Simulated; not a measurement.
Computed results, one entry a study.

```yaml
crystal:
  lattice:
    - [1.699696777, 0.9813203918, 6.9302681154]
    - [-1.699696777, 0.9813203918, 6.9302681154]
    - [0.0, -1.9626407835, 6.9302681154]
  atoms:
    - { symbol: Na, position: [0.0219008064, 0.0219008064, 0.0219008064] }
    - { symbol: Al, position: [0.4752508975, 0.4752508975, 0.4752508975] }
    - { symbol: Te, position: [0.234089801, 0.234089801, 0.234089801] }
    - { symbol: O, position: [0.7687584951, 0.7687584951, 0.7687584951] }
kpoints:
  mp_grid: { grid: [12, 12, 12] }
hamiltonian:
  xc: pbesol
scf:
  occupations: { method: methfessel_paxton, width: 0.15 }
output:
  eigenvalues: true
phonons:
  method: dfpt
# title: Lattice dynamics of NaAlTeO (built on the sites of a database entry of NaAlO2)
# method: DFT PBEsol, scalar-relativistic, plane waves, PAW
# program: unnamed code
# settings: cutoff 420 eV, 12×12×12 k-mesh, Methfessel-Paxton occupations, smearing width 0.15 eV
# cost: 1 run, 4.7 min in all on 4 threads of Arm Neoverse V2, shared host (the runs of this entry)
# notes: The structure was built from a prototype and need not be the compound’s stable phase. With no gap, or one that is small against the smearing, the frequencies hang on the k mesh and the smearing, most of all near Kohn anomalies. Spin-orbit coupling is left out, which can matter for the heavy elements here. The starting cell was built on a prototype and not taken from a measurement, so the phase need not exist. These are harmonic frequencies at zero temperature: anharmonic shifts, linewidths and thermal expansion are left out.
# space group (within 0.01 Å): R3m
# volume per atom: 17.3 Å³
# electronic character: no gap on this mesh
# highest optical mode at the zone centre (no LO-TO term): 379 cm⁻¹
# lowest optical zone-centre mode: 57.6 cm⁻¹
# imaginary modes at Γ (the only wavevector solved): none
```

[Logs are printed without paths, hosts, clocks, repeated set-up lines and the standing remarks that a program may print on its own settings, such as how far it seeks lower states.]

[Hosts, paths, dates, database ids (printed as entryN), source tags and the programs' standing remarks are cut or masked in the printed files.]
